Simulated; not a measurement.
# 3-layer H-GeGe-H chair (AA) in a perpendicular field, part 2 of 3

What dipole does a perpendicular field induce in the 3-layer H-GeGe-H chair (AA), and does the gap follow? A positive field points along +c.

Plane-wave DFT, PBE-D3(BJ), built-in PAW.

So far. Step 2 (Relaxation): The lattice constant a goes from 3.960 to 4.047 Å.

**3. Atoms held, field 0, start network**

A sawtooth potential applies the field, turning back in the middle of the vacuum. With the dipole correction the typed value is the field outside the slab. The induced dipole is small, so the SCF threshold is tight.

The cell differs from the one that the last finished run ended in (c 63.160 → 31.512 Å).

input.yaml reads:

```yaml
crystal:
  lattice:
    - [4.0471760512, 0.0, 0.0]
    - [-2.0235880256, 3.5049572739, 0.0]
    - [0.0, 0.0, 31.5116970128]
  atoms:
    - { symbol: H, position: [0.6666666667, 0.3333333333, 0.2856082297] }
    - { symbol: Ge, position: [0.6666666667, 0.3333333333, 0.3348185228] }
    - { symbol: Ge, position: [0.3333333333, 0.6666666667, 0.3581510809] }
    - { symbol: H, position: [0.3333333333, 0.6666666667, 0.4072407092] }
    - { symbol: H, position: [0.6666666667, 0.3333333333, 0.4393155795] }
    - { symbol: Ge, position: [0.6666666667, 0.3333333333, 0.4884133527] }
    - { symbol: Ge, position: [0.3333333333, 0.6666666667, 0.5115866473] }
    - { symbol: H, position: [0.3333333333, 0.6666666667, 0.5606844205] }
    - { symbol: H, position: [0.6666666667, 0.3333333333, 0.5927592908] }
    - { symbol: Ge, position: [0.6666666667, 0.3333333333, 0.6418489191] }
    - { symbol: Ge, position: [0.3333333333, 0.6666666667, 0.6651814772] }
    - { symbol: H, position: [0.3333333333, 0.6666666667, 0.7143917703] }
kpoints:
  mp_grid: { grid: [12, 12, 1] }
  band_path:
    path: [[0, 0, 0], [0.5, 0, 0], [0.33333333, 0.33333333, 0], [0, 0, 0]]
    npoints: 16
hamiltonian:
  xc: pbe
  dispersion: d3bj
scf:
  occupations: { method: fermi_dirac, width: 0.02585 }
  convergence: { dr2_threshold: 1.0e-10 }
efield:
  axis: 3
  dipole_correction: true
  ramp_position: 0.97
  ramp_width: 0.06
  amplitude: 0
output:
  dos: { projected: true, e_range: [-6, 5] }
  write_potential: true
  write_density: true
  volumetric_format: npy
  elf: true
```

The run is started by

```sh
$ dft run input.yaml --threads 4 --pin off --max-ram 8192MiB --backend cpu --events-out ev --progress --plain --runs-dir out
```

Numbers of over 12 decimals in the logs are rounded to 6 here.

The program printed:

```text
[...]
Crystal: 12 atoms, lattice volume = 446.999 Å³
Basis set: ecut = 420 eV, 8745 PW (Γ)
Bands: 57, of which v1, the nominal top of the filled ones, is band 45 counted from 1 (44 counted from 0)
Symmetry: 6 space group operations
k-points: 19 of 144 (time reversal used)
[...]
SCF iter   1: F=—  HF=-25865.254939 eV  |F-HF|=—  |Δ(HF+E_count)|=         —  Δρ=1.25e-3  dr2=3.59e-2  ethr=1.77e-3  p=0.000 e·Å  D=5.26e-14 V/Å  ΔV_dip=-0.00 eV  dr2_dipole=8.82e-10  V_vac-E_F(+/−)=4.76/4.76 eV  ⟨swp⟩=6.9  Hψ=4398  notcnv=0  defer=2
efield: sawtooth ramp at fractional position 0.9700 (set: `efield.ramp_position`, or a place that a band, a saddle search or an elastic batch's reference lends), width 0.0600; the density the first Hamiltonian is built on has a dipole p = 0.000 e·Å; the dipole correction subtracts the counter field D = 5.26e-14 V/Å, which shifts the + side's vacuum level by -0.00 eV against the − side's; the planar-averaged density in the ramp window peaks in size at 3.9e-6 e/Å³
[...]
SCF iter   2: F=—  HF=-25865.250603 eV  |F-HF|=—  |Δ(HF+E_count)|=   4.34e-3  Δρ=9.56e-4  dr2=1.80e-2  ethr=3.99e-5  p=-0.000 e·Å  D=-8.96e-6 V/Å  ΔV_dip=0.00 eV  dr2_dipole=3.09e-9  V_vac-E_F(+/−)=4.40/4.40 eV  ⟨swp⟩=4.1  Hψ=2388  notcnv=0  defer=93
[...]
SCF iter  10: F=-25865.249062 eV  HF=-25865.249062 eV  |F-HF|=6.44e-10  |Δ(HF+E_count)|=  4.69e-10  Δρ=1.35e-7  dr2=6.52e-11  ethr=1.00e-12  p=0.000 e·Å  D=3.48e-7 V/Å  ΔV_dip=-0.00 eV  dr2_dipole=4.42e-12  V_vac-E_F(+/−)=4.43/4.43 eV  ⟨swp⟩=9.3  Hψ=3403  notcnv=0
SCF 1 converged in 10 iterations: F = -25865.249062 eV  dr2 = 6.52e-11
[...]
NSCF: frozen V_eff on 49 k-points
efield: sawtooth ramp at fractional position 0.9700 (kept from the solve that this one continues, or follows in the run), width 0.0600; the density the first Hamiltonian is built on has a dipole p = 0.000 e·Å; the dipole correction subtracts the counter field D = 3.48e-7 V/Å, which shifts the + side's vacuum level by -0.00 eV against the − side's; the planar-averaged density in the ramp window peaks in size at 6.8e-8 e/Å³
[...]
SCF converged after 10 iterations
Free energy (F): -25865.249062 eV
[...]
Internal energy: -25865.249062 eV  (E = F + TS)
E sigma→0 (E₀):  -25865.249062 eV
Fermi energy:    -0.293947 eV
Dipole field:    D = -0.000002 V/Å  (p = -0.000004 e·Å, saw-weighted, corrected)
Work function:   Φ+ = 4.4256 eV   Φ− = 4.4255 eV
Levels:          The Fermi level and band energies are counted from a zero that moves with the ramp; work functions are not
[...]
--- Band table (eV; the first three rows and the last of 19) ---
  k-point 0: bands = [... 41 lower, -0.7934, -0.7934, -0.7638, -0.7638, 0.1498, 0.4043, 0.5051, 3.1721, ... 8 higher]
  k-point 1: bands = [... 41 lower, -1.5459, -1.0024, -0.9506, -0.9196, 1.0301, 1.1496, 1.1858, 3.0624, ... 8 higher]
  k-point 2: bands = [... 41 lower, -2.3852, -1.3659, -1.3115, -1.2781, 1.5603, 1.6501, 1.7664, 3.0914, ... 8 higher]
  k-point 18: bands = [... 41 lower, -3.8810, -3.8810, -3.4875, -3.4875, 2.8184, 2.9882, 2.9882, 3.4552, ... 8 higher]
```

Elapsed: 45 s, on 4 threads of Intel Xeon at 2.50GHz (Skylake/Cascade Lake), shared host; peak memory 1.4 GiB; 2.8 min of CPU time.

Numbers from this step:

```
dipole along the normal            : -3.82e-6 e·Å
gap along the path                 : 0.9136 eV
smallest direct gap along the path : 0.9136 eV
ionisation energy, upper face      : 4.895 eV
electron affinity, upper face      : 3.982 eV
gap, the smaller of path and mesh  : 0.9136 eV
```

Running mean over a fixed 2.8 Å (it still follows the layers) of the planar mean; the ramp of the sawtooth is left out. Electron's electrostatic potential energy less the Fermi level against z:

z (Å), electron's electrostatic potential energy less the Fermi level (eV) and a bar from the least value:
```
        4       4.43 ##############################
        5       4.43 ##############################
        6       4.42 ##############################
        7       4.38 ##############################
        8       3.79 ############################
        9       1.68 #####################
       10      -2.98 #####
       11      -4.58 
       12      -2.37 #######
       13       1.51 ####################
       14       0.48 #################
       15      -3.59 ###
       16      -4.50 
       17      -1.66 ##########
       18       1.82 #####################
       19      -0.16 ###############
       20      -3.99 ##
       21      -4.31 #
       22      -0.71 #############
       23       3.16 ##########################
       24       4.17 #############################
       25       4.41 ##############################
       26       4.42 ##############################
       27       4.43 ##############################
       28       4.43 ##############################
```

The density of states has structure finer than the step of the table below, so its rows give means over 0.25 eV, whole bins alone (the curve runs from -6 to 2.44 eV). Peaks (eV: height): -4.350: 6.00, -4.180: 7.23, -3.710: 15.8, -3.460: 20.0, -3.190: 17.6, -3.110: 18.4, 2.050: 4.06.

Density of states against energy, zero at the Fermi level of the run, which the smearing sets inside the gap; means over each step:

```
energy (eV)  density of states (states/eV a cell)
      -5.00                                     0
      -4.75                                 0.112
      -4.50                                  3.07
      -4.25                                  3.90
      -4.00                                  4.75
      -3.75                                  6.09
      -3.50                                  9.06
      -3.25                                  10.2
      -3.00                                  8.89
      -2.75                                  5.08
      -2.50                                  4.36
      -2.25                                  4.46
      -2.00                                  4.28
      -1.75                                  2.79
      -1.50                                  2.18
      -1.25                                  1.76
      -1.00                                  1.42
      -0.75                                  1.09
      -0.50                                 0.349
      -0.25                                     0
       0.00                                     0
       0.25                                     0
       0.50                               0.00711
       0.75                                0.0447
       1.00                                 0.141
       1.25                                 0.378
       1.50                                  1.75
       1.75                                  3.26
       2.00                                  3.97
       2.25                                  3.28
```

Projected DOS per atom over height of the atomic layer and energy from the Fermi level. Layers: H Ge Ge H H Ge Ge H H Ge Ge H from below.

Values in states/eV, 22 rows by 12 columns, each cell a mean:
```
0.01 0.49 0.50 0.01 0.02 0.49 0.49 0.02 0.01 0.50 0.49 0.01
0.01 0.58 0.59 0.01 0.01 0.55 0.55 0.01 0.01 0.59 0.58 0.01
0.01 0.25 0.25 0.00 0.01 0.30 0.30 0.01 0.00 0.25 0.25 0.01
0.00 0.03 0.03 0.00 0.00 0.04 0.04 0.00 0.00 0.03 0.03 0.00
0.00 0.01 0.01 0.00 0.00 0.01 0.01 0.00 0.00 0.01 0.01 0.00
0.00 0.00 0.00 0.00 0.00 0.00 0.00 0.00 0.00 0.00 0.00 0.00
0.00 0.00 0.00 0.00 0.00 0.00 0.00 0.00 0.00 0.00 0.00 0.00
0.00 0.04 0.04 0.00 0.00 0.03 0.03 0.00 0.00 0.04 0.04 0.00
0.00 0.20 0.20 0.00 0.00 0.19 0.19 0.00 0.00 0.20 0.20 0.00
0.00 0.27 0.28 0.00 0.00 0.28 0.28 0.00 0.00 0.28 0.27 0.00
0.00 0.38 0.39 0.01 0.01 0.38 0.38 0.01 0.01 0.39 0.38 0.00
0.01 0.63 0.65 0.02 0.03 0.65 0.65 0.03 0.02 0.65 0.63 0.01
0.05 0.59 0.63 0.09 0.11 0.68 0.68 0.11 0.09 0.63 0.59 0.05
0.17 0.63 0.65 0.23 0.23 0.68 0.68 0.23 0.23 0.65 0.63 0.17
0.68 1.12 0.99 0.59 0.52 0.93 0.93 0.52 0.59 0.99 1.12 0.68
0.53 1.03 0.93 0.39 0.38 0.91 0.91 0.38 0.39 0.93 1.03 0.53
0.19 0.61 0.62 0.16 0.22 0.48 0.48 0.22 0.16 0.62 0.61 0.19
0.10 0.39 0.47 0.19 0.17 0.52 0.52 0.17 0.19 0.47 0.39 0.10
0.02 0.09 0.13 0.06 0.08 0.26 0.26 0.08 0.06 0.13 0.09 0.02
0.00 0.00 0.00 0.00 0.00 0.00 0.00 0.00 0.00 0.00 0.00 0.00
0.00 0.00 0.00 0.00 0.00 0.00 0.00 0.00 0.00 0.00 0.00 0.00
0.00 0.00 0.00 0.00 0.00 0.00 0.00 0.00 0.00 0.00 0.00 0.00
```
Columns: height of the atomic layer (Å) from 9 to 22.5 (not evenly spaced); rows upwards: energy from the Fermi level (eV) from -5.96 to 2.41.

Electronic bands along the path, in eV, zero at the Fermi level of the run, which the smearing sets inside the gap:

```
  point  band 42  band 43  band 44  band 45  band 46  band 47  band 48  band 49
      Γ    -0.50    -0.50    -0.47    -0.47     0.44     0.70     0.80     3.47
halfway    -2.54    -1.47    -1.41    -1.38     1.64     1.82     1.99     3.36
      M    -3.11    -2.07    -2.01    -1.98     1.34     1.39     1.49     3.05
halfway    -3.14    -2.96    -2.94    -2.88     2.75     2.87     3.16     3.29
      K    -3.59    -3.59    -3.19    -3.19     3.11     3.28     3.28     3.75
halfway    -2.76    -2.15    -2.06    -2.01     3.11     3.12     3.24     3.27
      Γ    -0.50    -0.50    -0.47    -0.47     0.44     0.70     0.80     3.47
```

Electrostatic potential energy in the ca plane at fractional y = 0.333, with atoms of H and Ge within 0.2 Å of it. With pseudopotentials it is smooth inside the atoms' cores, unlike the true potential.

Ten even steps from '0' (-36 eV) to '9' (4 eV), each cell a mean:
```
99999999999999999999998877899999999987788999
99999999999999999999987423689999998742258999
99999999999999999997464000379999746510026999
99999999999999999994043000279999503400016899
99999999999999999997575100379999857510027999
99999999999999999999997434689999999853368999
99999999999999999999999877899999999987788999
99999999999999999999999998889999999999888999
99999999999999999999999998888999999999888899
99999999999999999999999998889999999999888899
99999999999999999999999988889999999998888999
```
Columns run along c (16.0 Å, from fractional 0.06 to 0.56 of the cell; values clipped at the 3rd and 97th percentile), rows up along a (4.0 Å). Atoms in or near the plane, at fractional coordinates: H at (0.29, 0.67), Ge at (0.33, 0.67), H at (0.44, 0.67), Ge at (0.49, 0.67).

Valence density in the ca plane at fractional y = 0.333, with atoms of H and Ge within 0.2 Å of it. It is the smooth field of the valence electrons, not physical close to the nuclei.

Ten steps, logarithmic in the rise over the least value, from '0' (0 e/Å³) to '9' (40 e/Å³), each cell a mean:
```
00000000000000000000000111100000000001110000
00000000000000000000111232100000001123211000
00000000000000000001222586210000122247731000
00000000000000000002322698310000132259841000
00000000000000000001222475210000122247631000
00000000000000000000011122100000000112211000
00000000000000000000000011100000000001110000
00000000000000000000000001100000000000110000
00000000000000000000000000000000000000000000
00000000000000000000000000000000000000000000
00000000000000000000000001000000000000110000
```
Columns run along c (16.0 Å, from fractional 0.06 to 0.56 of the cell), rows up along a (4.0 Å). Atoms in or near the plane, at fractional coordinates: H at (0.29, 0.67), Ge at (0.33, 0.67), H at (0.44, 0.67), Ge at (0.49, 0.67).

ELF in the ca plane at fractional y = 0.333, with atoms of H and Ge within 0.2 Å of it. It is the smooth field of the valence electrons, not physical close to the nuclei.

Ten even steps from '0' (0.00 × 1e-1) to '9' (9.99 × 1e-1), each cell a mean:
```
00000000000000013677643346652000144334565310
00000000000000158999984323453002798532345310
00000000000000379999995101343005999620034310
00000000000001379999995100243007999610023310
00000000000000379999995201343005999620134310
00000000000000147999974334552001687533355310
00000000000000002566533456652100133335665310
00000000000000000011111356542110000135654321
00000000000000000000001245432232000024543323
00000000000000000000001245432232000024543323
00000000000000000011111356642110000135664311
```
Columns run along c (16.0 Å, from fractional 0.06 to 0.56 of the cell), rows up along a (4.0 Å). Atoms in or near the plane, at fractional coordinates: H at (0.29, 0.67), Ge at (0.33, 0.67), H at (0.44, 0.67), Ge at (0.49, 0.67).

The gap is 0.91 eV, with the valence edge 4.90 eV and the conduction edge 3.98 eV under the upper vacuum level.

**4. Single point, field 0.1 V/Å**

Edit input.yaml of step 3 so:

```diff
@@ -32,7 +32,6 @@
   dipole_correction: true
-  ramp_position: 0.97
-  ramp_width: 0.06
-  amplitude: 0
+  ramp_position: 0.9368
+  ramp_width: 0.1263
+  amplitude: 0.1
 output:
-  dos: { projected: true, e_range: [-6, 5] }
   write_potential: true
@@ -40,2 +39 @@
   volumetric_format: npy
-  elf: true
```

The program printed:

```text
[...]
Crystal: 12 atoms, lattice volume = 446.999 Å³
Basis set: ecut = 420 eV, 8745 PW (Γ)
Bands: 57, of which v1, the nominal top of the filled ones, is band 45 counted from 1 (44 counted from 0)
Symmetry: 6 space group operations
k-points: 19 of 144 (time reversal used)
[...]
k-point 0: bands = [... 41 lower, -0.8129, -0.8129, -0.6686, -0.6686, 0.1187, 0.3896, 0.5496, 2.9399, ... 8 higher]
  k-point 1: bands = [... 41 lower, -1.4764, -1.0781, -0.9701, -0.8254, 0.9756, 1.1248, 1.2638, 2.8931, ... 8 higher]
  k-point 2: bands = [... 41 lower, -2.3536, -1.4399, -1.3310, -1.1855, 1.5036, 1.6515, 1.8198, 2.9850, ... 8 higher]
  k-point 18: bands = [... 41 lower, -3.8967, -3.8712, -3.4946, -3.4427, 2.8074, 2.9727, 2.9849, 3.4561, ... 8 higher]
[key lines of the parts left out:]
SCF converged after 13 iterations
Free energy (F): -25865.253415 eV
Fermi energy:    -0.265845 eV
Dipole field:    D = 0.035243 V/Å  (p = 0.087061 e·Å, saw-weighted, corrected)
```

Wall time 49 s (4 threads); peak memory 1.3 GiB; 3.1 min of CPU time.

The dipole is 0.0871 e·Å, and the gap 0.787 eV.

**5. Single point, field -0.1 V/Å**

Edit input.yaml of step 4 so:

```diff
@@ -34,3 +34,3 @@
   ramp_width: 0.1263
-  amplitude: 0.1
+  amplitude: -0.1
 output:
```

The program printed:

```text
[...]
Crystal: 12 atoms, lattice volume = 446.999 Å³
Basis set: ecut = 420 eV, 8745 PW (Γ)
Bands: 57, of which v1, the nominal top of the filled ones, is band 45 counted from 1 (44 counted from 0)
Symmetry: 6 space group operations
k-points: 19 of 144 (time reversal used)
[...]
k-point 0: bands = [... 41 lower, -0.8131, -0.8131, -0.6688, -0.6688, 0.1185, 0.3894, 0.5494, 2.9397, ... 8 higher]
  k-point 1: bands = [... 41 lower, -1.4766, -1.0783, -0.9703, -0.8256, 0.9754, 1.1246, 1.2636, 2.8929, ... 8 higher]
  k-point 2: bands = [... 41 lower, -2.3538, -1.4401, -1.3312, -1.1857, 1.5034, 1.6513, 1.8196, 2.9848, ... 8 higher]
  k-point 18: bands = [... 41 lower, -3.8969, -3.8714, -3.4948, -3.4430, 2.8072, 2.9725, 2.9846, 3.4559, ... 8 higher]
[key lines of the parts left out:]
SCF converged after 13 iterations
Free energy (F): -25865.253415 eV
Fermi energy:    -0.266049 eV
Dipole field:    D = -0.035243 V/Å  (p = -0.087061 e·Å, saw-weighted, corrected)
```

Run time: 50 s. Hardware: 4 threads; peak memory 1.3 GiB.

The dipole is -0.0871 e·Å, and the gap 0.787 eV.

**6. Atoms held, field 0.2 V/Å**

Edit input.yaml of step 5 so:

```diff
@@ -34,3 +34,3 @@
   ramp_width: 0.1263
-  amplitude: -0.1
+  amplitude: 0.2
 output:
```

The program printed:

```text
[...]
Crystal: 12 atoms, lattice volume = 446.999 Å³
Basis set: ecut = 420 eV, 8745 PW (Γ)
Bands: 57, of which v1, the nominal top of the filled ones, is band 45 counted from 1 (44 counted from 0)
Symmetry: 6 space group operations
k-points: 19 of 144 (time reversal used)
[...]
k-point 0: bands = [... 41 lower, -0.8155, -0.8155, -0.5524, -0.5524, 0.0417, 0.3746, 0.6376, 2.6366, ... 8 higher]
  k-point 1: bands = [... 41 lower, -1.3730, -1.1946, -0.9728, -0.7094, 0.8702, 1.1165, 1.3726, 2.6427, ... 8 higher]
  k-point 2: bands = [... 41 lower, -2.2896, -1.5558, -1.3339, -1.0698, 1.3983, 1.6505, 1.9199, 2.7783, ... 8 higher]
  k-point 18: bands = [... 41 lower, -3.8647, -3.7914, -3.4666, -3.3682, 2.7752, 2.9392, 2.9621, 3.4580, ... 8 higher]
[key lines of the parts left out:]
SCF converged after 13 iterations
Free energy (F): -25865.266476 eV
Fermi energy:    -0.246313 eV
Dipole field:    D = 0.070499 V/Å  (p = 0.174153 e·Å, saw-weighted, corrected)
```

Elapsed: 54 s, on 4 threads; peak memory 1.3 GiB; 3.3 min of CPU time.

The dipole is 0.174 e·Å, and the gap 0.594 eV.

[end of part 2 of 3]

[Logs are printed without paths, hosts, clocks, repeated set-up lines and the standing remarks that a program may print on its own settings, such as how far it seeks lower states.]

[Hosts, paths, dates, database ids (printed as entryN), source tags and the programs' standing remarks are cut or masked in the printed files.]

[Maps of the electrostatic potential energy from the program leave out the sawtooth potential of an applied field or a dipole correction, so their vacuum need not be flat; planar profiles and work functions include it.]
